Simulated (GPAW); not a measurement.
Records of electronic-structure calculations.

In2Te2 monolayer: work function by functional and basis. The cell holds 4 atoms: 2 Te and 2 In. Its edges and angles: a = 4.366 Å, b = 4.366 Å, c = 21.585 Å, α = 90.0°, β = 90.0°, γ = 120.0°. Vacuum lies along c. The calculation used GPAW, PAW setups; slab in vacuum (and 2 further levels or steps) in GPAW 26.7.0, with mode pw, cutoff 400 eV, PBE, k mesh (9, 9), fermi-dirac smearing, smearing width 0.05 eV, nbands 160, dipole on, probe 5.8 Å, vac 8 Å in one of its runs. The work function, upper and lower face (Fermi level placed in the gap by the smearing) is 4.673 and 4.681 eV and the ionisation energy from the upper face (highest filled level on the mesh) is 5.42 eV. The electron affinity from the upper face (lowest empty Kohn-Sham level on the mesh) is 4.04 eV. The dipole along the normal is 9.2e-5 e Å, near the numerical noise. It took 9 runs, 18 min in all on 1 thread of Arm Neoverse V2, shared host (the runs of this entry). With plane waves and PBE the ionisation energy from the upper face is 5.42 eV and the Kohn-Sham electron affinity 4.04 eV. The levels nearest the Fermi level on the mesh lie 1.38 eV apart, so the slab is gapped there: the smearing puts the Fermi level inside the gap, and from either face the ionisation energy is the work function plus 0.74 eV. Both are Kohn-Sham levels on the mesh, and semilocal gaps are too small, so the affinity tends to come out too large and the ionisation energy too small. Work functions of a gapped slab move with the place of the Fermi level in the gap; over the runs without a planted fault the highest filled level on the mesh lies 5.14 (lcao) to 5.76 eV (vdW-DF2) under the upper vacuum level. The layer's cell and atoms come from the relaxation; spin-orbit coupling and temperature are left out.

[Hosts, paths, dates, database ids (printed as entryN), source tags and the programs' standing remarks are cut or masked in the printed files.]
